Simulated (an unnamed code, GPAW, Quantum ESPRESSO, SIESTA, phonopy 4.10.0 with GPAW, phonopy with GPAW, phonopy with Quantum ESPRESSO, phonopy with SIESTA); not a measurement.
# KH2PbI (P4/mmm): frozen phonons in the unit cell, part 2 of 2

Aim: the zone-centre modes of KH2PbI (P4/mmm) from the forces on displaced atoms, in more than one program.

Quantum ESPRESSO 7.5; DFT PBE, plane waves, GBRV ultrasoft pseudopotentials (first level; the others are named where they enter).

So far. Step 5 (From forces to phonons, Quantum ESPRESSO PBE (own cell)): The lowest optical mode at Γ is imaginary, 944i cm⁻¹. Step 6 (Displaced cells, GPAW PBE dzp): The largest force components lie between 0.036 and 0.064 eV/Å. The forces don't sum to zero: up to 0.012 eV/Å is left over, a ripple of the grid that the frequencies inherit.

The structure was built from a prototype and need not be the compound's stable phase.

## (7) Force constants by phonopy, GPAW PBE dzp

Level of this step: DFT PBE, scalar-relativistic, numerical atomic orbitals (dzp), GPAW PAW setups (phonopy 4.10.0 with GPAW).

Input file phonons.py:

```python
import numpy as np
import phonopy

ph = phonopy.load('phonopy_disp.yaml', produce_fc=False, is_nac=False)
f = np.load('forces.npy')
ph.forces = f - f.mean(axis=1, keepdims=True)
ph.produce_force_constants()
ph.symmetrize_force_constants()
ph.run_qpoints([[0, 0, 0]])
print('THz', np.round(ph.qpoints.frequencies[0], 3))
ph.set_irreps([0, 0, 0], degeneracy_tolerance=0.05)
ph.show_irreps()
```

Started as:

```sh
python phonons.py
```

What it wrote:

```text
THz [-30.656 -30.656  -4.416  -0.     -0.      0.      0.925   0.925   1.223
   4.381   4.88    4.88    4.888  13.392  13.392]

-------------------------------
  Irreducible representations
-------------------------------
q-point: [0. 0. 0.]
Point group: 4/mmm
Point group at q-point: 4/mmm

Original rotation matrices:

     1         2         3         4         5         6
 --------  --------  --------  --------  --------  --------
  1  0  0  -1  0  0   0 -1  0   0  1  0  -1  0  0   1  0  0
  0  1  0   0 -1  0   1  0  0  -1  0  0   0 -1  0   0  1  0
  0  0  1   0  0 -1   0  0  1   0  0 -1   0  0  1   0  0 -1

     7         8         9        10        11        12
 --------  --------  --------  --------  --------  --------
  0  1  0   0 -1  0   1  0  0  -1  0  0   0 -1  0   0  1  0
 -1  0  0   1  0  0   0 -1  0   0  1  0  -1  0  0   1  0  0
  0  0  1   0  0 -1   0  0 -1   0  0  1   0  0 -1   0  0  1

    13        14        15        16
 --------  --------  --------  --------
 -1  0  0   1  0  0   0  1  0   0 -1  0
  0  1  0   0 -1  0   1  0  0  -1  0  0
  0  0 -1   0  0  1   0  0 -1   0  0  1

Transformation matrix:

 1.000  0.000  0.000
 0.000  1.000  0.000
 0.000  0.000  1.000

Rotation matrices after transformation matrix:

     E         i        C4        S4        C2        sgh
 --------  --------  --------  --------  --------  --------
  1  0  0  -1  0  0   0 -1  0   0  1  0  -1  0  0   1  0  0
  0  1  0   0 -1  0   1  0  0  -1  0  0   0 -1  0   0  1  0
  0  0  1   0  0 -1   0  0  1   0  0 -1   0  0  1   0  0 -1

    C4        S4        C2'       sgv      C2''       sgd
 --------  --------  --------  --------  --------  --------
  0  1  0   0 -1  0   1  0  0  -1  0  0   0 -1  0   0  1  0
 -1  0  0   1  0  0   0 -1  0   0  1  0  -1  0  0   1  0  0
  0  0  1   0  0 -1   0  0 -1   0  0  1   0  0 -1   0  0  1

    C2'       sgv      C2''       sgd
 --------  --------  --------  --------
 -1  0  0   1  0  0   0  1  0   0 -1  0
  0  1  0   0 -1  0   1  0  0  -1  0  0
  0  0 -1   0  0  1   0  0 -1   0  0  1

Character table:

  1 ( -30.656): Eu
    ( 2,   0.0) ( 2, 180.0) ( 0,   0.0) ( 0,   0.0) ( 2, 180.0) ( 2,   0.0)
    ( 0,   0.0) ( 0,   0.0) ( 0,   0.0) ( 0,   0.0) ( 0,   0.0) ( 0,   0.0)
    ( 0,   0.0) ( 0,   0.0) ( 0,   0.0) ( 0,   0.0)

  3 (  -4.416): A2u
    ( 1,   0.0) ( 1, 180.0) ( 1,   0.0) ( 1, 180.0) ( 1,   0.0) ( 1, 180.0)
    ( 1,   0.0) ( 1, 180.0) ( 1, 180.0) ( 1,   0.0) ( 1, 180.0) ( 1,   0.0)
    ( 1, 180.0) ( 1,   0.0) ( 1, 180.0) ( 1,   0.0)

  4 (  -0.000): Not found. Try adjusting tolerance value in IRREPS.
    ( 3,   0.0) ( 3, 180.0) ( 1,   0.0) ( 1, 180.0) ( 1, 180.0) ( 1,   0.0)
    ( 1,   0.0) ( 1, 180.0) ( 1, 180.0) ( 1,   0.0) ( 1, 180.0) ( 1,   0.0)
    ( 1, 180.0) ( 1,   0.0) ( 1, 180.0) ( 1,   0.0)

  7 (   0.925): Eu
    ( 2,   0.0) ( 2, 180.0) ( 0,   0.0) ( 0,   0.0) ( 2, 180.0) ( 2,   0.0)
    ( 0,   0.0) ( 0,   0.0) ( 0,   0.0) ( 0,   0.0) ( 0,   0.0) ( 0,   0.0)
    ( 0,   0.0) ( 0,   0.0) ( 0,   0.0) ( 0,   0.0)

  9 (   1.223): A2u
    ( 1,   0.0) ( 1, 180.0) ( 1,   0.0) ( 1, 180.0) ( 1,   0.0) ( 1, 180.0)
    ( 1,   0.0) ( 1, 180.0) ( 1, 180.0) ( 1,   0.0) ( 1, 180.0) ( 1,   0.0)
    ( 1, 180.0) ( 1,   0.0) ( 1, 180.0) ( 1,   0.0)

 10 (   4.381): A2u
    ( 1,   0.0) ( 1, 180.0) ( 1,   0.0) ( 1, 180.0) ( 1,   0.0) ( 1, 180.0)
    ( 1,   0.0) ( 1, 180.0) ( 1, 180.0) ( 1,   0.0) ( 1, 180.0) ( 1,   0.0)
    ( 1, 180.0) ( 1,   0.0) ( 1, 180.0) ( 1,   0.0)

 11 (   4.880): Not found. Try adjusting tolerance value in IRREPS.
    ( 3,   0.0) ( 3, 180.0) ( 1, 180.0) ( 1,   0.0) ( 1, 180.0) ( 1,   0.0)
    ( 1, 180.0) ( 1,   0.0) ( 1, 180.0) ( 1,   0.0) ( 1,   0.0) ( 1, 180.0)
    ( 1, 180.0) ( 1,   0.0) ( 1,   0.0) ( 1, 180.0)

 14 (  13.392): Eu
    ( 2,   0.0) ( 2, 180.0) ( 0,   0.0) ( 0,   0.0) ( 2, 180.0) ( 2,   0.0)
    ( 0,   0.0) ( 0,   0.0) ( 0,   0.0) ( 0,   0.0) ( 0,   0.0) ( 0,   0.0)
    ( 0,   0.0) ( 0,   0.0) ( 0,   0.0) ( 0,   0.0)
```

Numbers from this step:

| Quantity | Value |
| --- | --- |
| highest optical zone-centre mode (no LO-TO term) | 446.7 cm⁻¹ |
| lowest optical zone-centre mode | -1023 cm⁻¹ |

No LO-TO term; unit eigenvectors of the mass-weighted matrix. Modes at Γ, with each element's share of the kinetic energy (negative means imaginary):

| mode | frequency (cm⁻¹) | K % | Pb % | H % | I % |
| --- | --- | --- | --- | --- | --- |
| 1 | -1022.6 | 0 | 0 | 100 | 0 |
| 2 | -1022.6 | 0 | 0 | 100 | 0 |
| 3 | -147.3 | 37 | 7 | 55 | 1 |
| 4 | 0.0 | 10 | 55 | 1 | 34 |
| 5 | 0.0 | 10 | 55 | 1 | 34 |
| 6 | 0.0 | 10 | 55 | 1 | 34 |
| 7 | 30.9 | 13 | 44 | 0 | 43 |
| 8 | 30.9 | 13 | 44 | 0 | 43 |
| 9 | 40.8 | 33 | 8 | 8 | 52 |
| 10 | 146.1 | 20 | 30 | 36 | 14 |
| 11 | 162.8 | 77 | 0 | 0 | 23 |
| 12 | 162.8 | 77 | 0 | 0 | 23 |
| 13 | 163.0 | 0 | 0 | 100 | 0 |
| 14 | 446.7 | 0 | 1 | 99 | 0 |
| 15 | 446.7 | 0 | 1 | 99 | 0 |

Displacements in mode 1 (-1022.6 cm⁻¹), the largest set to 1:
```
K1   0.00  0.00  0.00
Pb2  0.00  0.00  0.00
H3   0.00  1.00  0.00
H4   0.00 -0.04  0.00
I5   0.00  0.00  0.00
```

Displacements in mode 13 (163.0 cm⁻¹), the largest set to 1:
```
K1   0.00  0.00  0.00
Pb2  0.00  0.00  0.00
H3   0.00  0.00  1.00
H4   0.00  0.00 -1.00
I5   0.00  0.00  0.00
```

The highest optical mode goes from 433 cm⁻¹ in the first level to 447 cm⁻¹ in the same cell.

## (8) Side by side: Quantum ESPRESSO PBE GBRV ultrasoft 40 (own cell) and GPAW PBE dzp

Modes are matched by rank at each shared wavevector, so modes of unlike symmetry can be paired where their order differs.

Worked out from the results:

| Item | Value |
| --- | --- |
| root-mean-square difference | 102.4 cm⁻¹ |
| largest difference | 284.8 cm⁻¹ |

Mode numbers are those of the first run; the acoustic modes at Γ are left out. Frequencies side by side, by row:

| q (reciprocal lattice) | mode | Quantum ESPRESSO PBE GBRV ultrasoft 40 (own cell) (cm⁻¹) | GPAW PBE dzp (cm⁻¹) |
| --- | --- | --- | --- |
| 0 0 0 | 1 | -943.6 | -1023 |
| 0 0 0 | 2 | -943.6 | -1023 |
| 0 0 0 | 3 | -279.9 | -147.3 |
| 0 0 0 | 4 | -254 | 30.85 |
| 0 0 0 | 8 | 25.93 | 30.85 |
| 0 0 0 | 9 | 25.93 | 40.81 |
| 0 0 0 | 10 | 51.13 | 146.1 |
| 0 0 0 | 11 | 99.31 | 162.8 |
| 0 0 0 | 12 | 140.9 | 162.8 |
| 0 0 0 | 13 | 140.9 | 163 |
| 0 0 0 | 14 | 433.4 | 446.7 |
| 0 0 0 | 15 | 433.4 | 446.7 |

The largest difference on the solved modes is 284.8 cm⁻¹, 30 % of the first level's largest frequency in size, between 254i and 31 cm⁻¹ as paired by rank.

## (9) The ladder

Results are set side by side.

Optical modes at the zone centre, no LO-TO term. Levels:

```
                                            level  volume (Å³/atom)  highest (cm⁻¹)  median (cm⁻¹)  lowest optical (cm⁻¹)  imaginary modes
Quantum ESPRESSO PBE GBRV ultrasoft 40 (own cell)             29.54           433.4           38.5                 -943.6                4
                                     GPAW PBE dzp             29.54           446.7           93.5                  -1023                3
```

The highest mode spans 433.4 to 446.7 cm⁻¹ over the rows.

## (10) Outcome

| Quantity | Value |
| --- | --- |
| space group after relaxation | P4/mmm |
| highest and lowest optical mode, Quantum ESPRESSO PBE GBRV ultrasoft 40 (own cell) | 433 and -944 cm⁻¹ |
| highest and lowest optical mode, GPAW PBE dzp | 447 and -1023 cm⁻¹ |
| highest optical zone-centre mode (no LO-TO term) (first level) | 433.4 cm⁻¹ |

With Quantum ESPRESSO PBE the optical modes of KH2PbI at the zone centre run from 944i to 433 cm⁻¹, so the structure is a saddle point at this level. Without the LO-TO term the highest polar mode is the transverse one. In the first level's cell, GPAW PBE dzp misses Quantum ESPRESSO PBE GBRV ultrasoft 40 by 11 % of its largest frequency in size (root mean square). Imaginary modes count as negative numbers here; near zero a small change of the force constants moves a frequency far, so these shares overstate differences in soft modes and another measure could rank the levels otherwise. The forces of GPAW PBE dzp don't sum to zero, a ripple of the grid, which takes part in the differences above. Where modes are paired by rank, a crossing of modes can hide larger changes than these shares show. Run on this crystal but set aside and not shown: SIESTA PBE SZP (a faulty published potential; it missed the first level by 2.1 % in the root mean square). Every level has imaginary modes at the zone centre, so this structure is a saddle point. No LO-TO term was added to the displaced-cell results, so polar modes near Γ lack their splitting. Left out of this account: PBE with numerical atomic orbitals (SZP), PseudoDojo NC converted to PSML, since a potential file or the pair correction is known to be faulty here. What is said of the levels holds for those shown. These are harmonic frequencies at zero temperature: anharmonic shifts and linewidths and thermal expansion are left out. Spin-orbit coupling is left out, which can matter for the heavy elements here. The structure is a hypothetical one, built on a prototype.

Wall times in the study that this comes from, which may hold more runs than are used here (PBE, KH2PbI, 5 atoms), on shared hosts:

| program | run | k-mesh | cutoff | basis | supercell | hardware | wall time |
| --- | --- | --- | --- | --- | --- | --- | --- |
| unnamed code | SCF | 4×4×4 | 420 eV | – | – | 4 threads of Intel Xeon at 2.70GHz | 2.7 s |

[Host names and launcher messages were left out of these logs when they were recorded.]

[Logs are printed without paths, hosts, clocks, repeated set-up lines and the standing remarks that a program may print on its own settings, such as how far it seeks lower states.]

[Hosts, paths, dates, database ids (printed as entryN), source tags and the programs' standing remarks are cut or masked in the printed files.]
